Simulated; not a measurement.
## Dielectric response of MgF2 (110) films: cost of one run

Plane-wave DFT, PBEsol, built-in PAW. The cell holds 12 atoms.

The input, input.yaml:

```yaml
crystal:
  lattice:
    - [3.052, 0.0, 0.0]
    - [0.0, 6.54073773, 0.0]
    - [0.0, 0.0, 23.847419527]
  atoms:
    - { symbol: F, position: [0.0, 0.5, 0.3717215473] }
    - { symbol: Mg, position: [0.0, 0.0, 0.4405510263] }
    - { symbol: Mg, position: [0.5, 0.5, 0.4185583337] }
[... 3 atom lines left out ...]
    - { symbol: F, position: [0.0, 0.0, 0.5207779861] }
    - { symbol: Mg, position: [0.0, 0.5, 0.5594489746] }
    - { symbol: Mg, position: [0.5, 0.0, 0.5814416674] }
    - { symbol: F, position: [0.5, 0.3112936239, 0.5720214808] }
    - { symbol: F, position: [0.5, 0.6887063761, 0.5720214808] }
    - { symbol: F, position: [0.0, 0.0, 0.6282784537] }
kpoints:
  mp_grid: { grid: [8, 4, 1] }
hamiltonian:
  xc: pbesol
scf:
  occupations: { method: fixed }
  convergence: { dr2_threshold: 1.0e-10 }
efield:
  axis: 3
  dipole_correction: true
  ramp_position: 0.97
  ramp_width: 0.06
  amplitude: -0.05
relax:
  f_tol: 0.0006
  max_steps: 70
output:
  write_potential: true
  write_density: true
  volumetric_format: npy
```

Launch:

```bash
dft run input.yaml --threads 4 --pin off --max-ram 16384MiB --backend cpu --events-out ev --progress --plain --runs-dir out
```

The cutoff in use is 420 eV. For reference, a run of the same kind (30 atoms, 15 k-points, 150 bands and 13,039 plane waves; 53 SCF cycles) took 4.4 min and 2.5 GiB on the same hardware.

What time and memory should one allow on 4 threads of Arm Neoverse V1, shared host?

A cutoff of 420 eV is a sphere of radius 10.5 Å⁻¹, so a cell of 476 Å³ holds about V·G³/6π² = 9,304 plane waves. At two electrons a band, the 96 electrons need 48 bands, and 12 more are carried. Symmetry cuts the 8×4×1 mesh from 32 to 15 points. The run has 15 k-points, 60 bands and 9,229 plane waves. Taking the work of a cycle as k-points × spins × bands × plane waves, that is 0.28 times the reference, or 75 s at the reference's 53 cycles. The run needed 35 SCF cycles over 5 ionic steps, which makes it about 50 s. One copy of the wavefunctions takes 0.12 GiB at 16 bytes a coefficient, against 0.44 GiB in the reference; grids, projectors and work arrays come on top. Measured: about 36 s, with a peak of 0.96 GiB. The run was quicker than this simple count says.

[Logs are printed without paths, hosts, clocks, repeated set-up lines and the standing remarks that a program may print on its own settings, such as how far it seeks lower states.]

[Hosts, paths, dates, database ids (printed as entryN), source tags and the programs' standing remarks are cut or masked in the printed files.]

[Maps of the electrostatic potential energy from the program leave out the sawtooth potential of an applied field or a dipole correction, so their vacuum need not be flat; planar profiles and work functions include it.]
